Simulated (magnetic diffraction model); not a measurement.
**HoFeSn4 below its ordering temperature**

Space group Cmmm (no. 65), a = 4.4120 Å, b = 29.0000 Å, c = 4.4590 Å.

```csv
site,atom,x,y,z
4i,Ho,0,0.6946,0
4i,Sn,0,0.8896,0
4j,Sn,1/2,0.8880,1/2
4j,Sn,0,0.7876,1/2
2a,Sn,0,0,0
2c,Sn,1/2,0,1/2
4j,Fe,0,0.9478,1/2
```

The compound is invented for this exercise: a known structure type with other elements, its cell scaled to their sizes and not relaxed.

Only Ho and Fe are taken to order (form factors of Ho3+ and Fe2+); orders and moment sizes are assumed, and not adapted to the symmetry. Radiation: neutrons of λ = 1.8 Å, 5° to 40°; isotropic B of 0.41 Å² (Ho), 0.52 Å² (Sn) and 0.59 Å² (Fe). Simulated constant-wavelength pattern: nuclear and magnetic terms add, the magnetic one as |2.695 fm × Σ f S⊥ exp(2πi Q·r) exp(−B s²)|², summed over all Q at one angle with the factor 1/(sin²θ cos θ). For collinear order S is the moment m, which repeats by lattice and centring translations R with the sign exp(−2πi k·R). Free-ion form factors, Sears's scattering lengths of 1992, no absorption; a label names one of the reflections at its angle. The strongest nuclear line in the range is 100, and lines under 0.2 are left out.

Above the ordering temperature:

```csv
2θ (°),index,I
7.12,(0 2 0),34.4
14.26,(0 4 0),2.0
23.29,(0 0 1),11.0
23.82,(1 1 0),21.4
24.38,(0 2 1),21.9
25.91,(1 3 0),20.9
27.41,(0 4 1),5.7
28.75,(0 8 0),0.4
29.70,(1 5 0),2.0
31.88,(0 6 1),13.9
33.55,(1 1 1),2.6
34.67,(1 7 0),10.3
35.12,(1 3 1),11.3
36.16,(0 10 0),27.2
37.32,(0 8 1),0.8
38.08,(1 5 1),100.0
```

Below it (cell unchanged):

| 2θ (°) | I |
| --- | --- |
| 7.12 | 34.4 |
| 11.58 | 27.0 |
| 13.61 | 214.8 |
| 14.26 | 2.0 |
| 18.41 | 241.4 |
| 23.29 | 11.0 |
| 23.82 | 21.4 |
| 24.38 | 21.9 |
| 24.45 | 103.8 |
| 25.91 | 20.9 |
| 26.56 | 45.3 |
| 27.41 | 5.7 |
| 28.47 | 16.6 |
| 28.75 | 0.4 |
| 29.70 | 2.0 |
| 31.09 | 13.8 |
| 31.88 | 13.9 |
| 31.98 | 1.9 |
| 33.55 | 2.6 |
| 34.67 | 10.3 |
| 35.12 | 11.3 |
| 35.25 | 1.9 |
| 36.01 | 25.7 |
| 36.16 | 27.2 |
| 36.68 | 38.5 |
| 37.32 | 0.8 |
| 38.08 | 100.0 |
| 38.09 | 8.4 |
| 38.20 | 48.4 |

**Question.** Find the propagation vector, then choose among these models:
A. collinear moments along [101], 7.8 μB on Ho and 2.3 μB on Fe; signs + at (0, 0.6946, 0), − at (1/2, 0.8054, 0), + at (0, 0.9478, 1/2), + at (1/2, 0.5522, 1/2)
B. collinear moments along [101], 7.8 μB on Ho and 2.3 μB on Fe; signs + at (0, 0.6946, 0), − at (1/2, 0.8054, 0), + at (0, 0.9478, 1/2), − at (1/2, 0.5522, 1/2)
C. collinear moments along [100], 7.8 μB on Ho and 2.3 μB on Fe; signs + at (0, 0.6946, 0), − at (1/2, 0.8054, 0), + at (0, 0.9478, 1/2), + at (1/2, 0.5522, 1/2)
D. collinear moments along [100], 7.8 μB on Ho and 2.3 μB on Fe; signs + at (0, 0.6946, 0), − at (1/2, 0.8054, 0), + at (0, 0.9478, 1/2), − at (1/2, 0.5522, 1/2)

The new lines index as (0 0 1/2) at 11.58°, (0 2 1/2) at 13.61°, (0 4 1/2) at 18.41° and (0 6 1/2) at 24.45°, that is as H ± k with k = (0 0 3/2). Half indices mean that the moments reverse under translations with k·R a half-integer, and the magnetic cell has twice the primitive volume.

Magnetic intensity, observed (below minus above) and for each model:

| 2θ (°) | index | observed | A | B | C | D |
| --- | --- | --- | --- | --- | --- | --- |
| 11.58 | (0 0 1/2) | 27.0 | 13.3 | <0.2 | 27.0 | <0.2 |
| 13.61 | (0 2 1/2) | 214.8 | 136.1 | 129.9 | 214.8 | 205.1 |
| 18.41 | (0 4 1/2) | 241.4 | 192.8 | 206.4 | 241.4 | 258.4 |
| 24.45 | (0 6 1/2) | 103.8 | 91.9 | 98.1 | 103.8 | 110.8 |
| 26.56 | (1 1 1/2) | 45.3 | 109.9 | 103.4 | 45.3 | 42.6 |
| 28.47 | (1 3 1/2) | 16.6 | 30.6 | 33.6 | 16.6 | 18.2 |
| 36.01 | (0 2 3/2) | 25.7 | 13.2 | 12.8 | 25.7 | 24.8 |
| 38.20 | (0 4 3/2) | 48.4 | 27.4 | 28.9 | 48.4 | 50.9 |

Model C matches.

The structure used: k = (0 0 3/2), collinear moments along [100], 7.8 μB on Ho and 2.3 μB on Fe; signs + at (0, 0.6946, 0), − at (1/2, 0.8054, 0), + at (0, 0.9478, 1/2), + at (1/2, 0.5522, 1/2).

[Logs are printed without paths, hosts, clocks, repeated set-up lines and the standing remarks that a program may print on its own settings, such as how far it seeks lower states.]
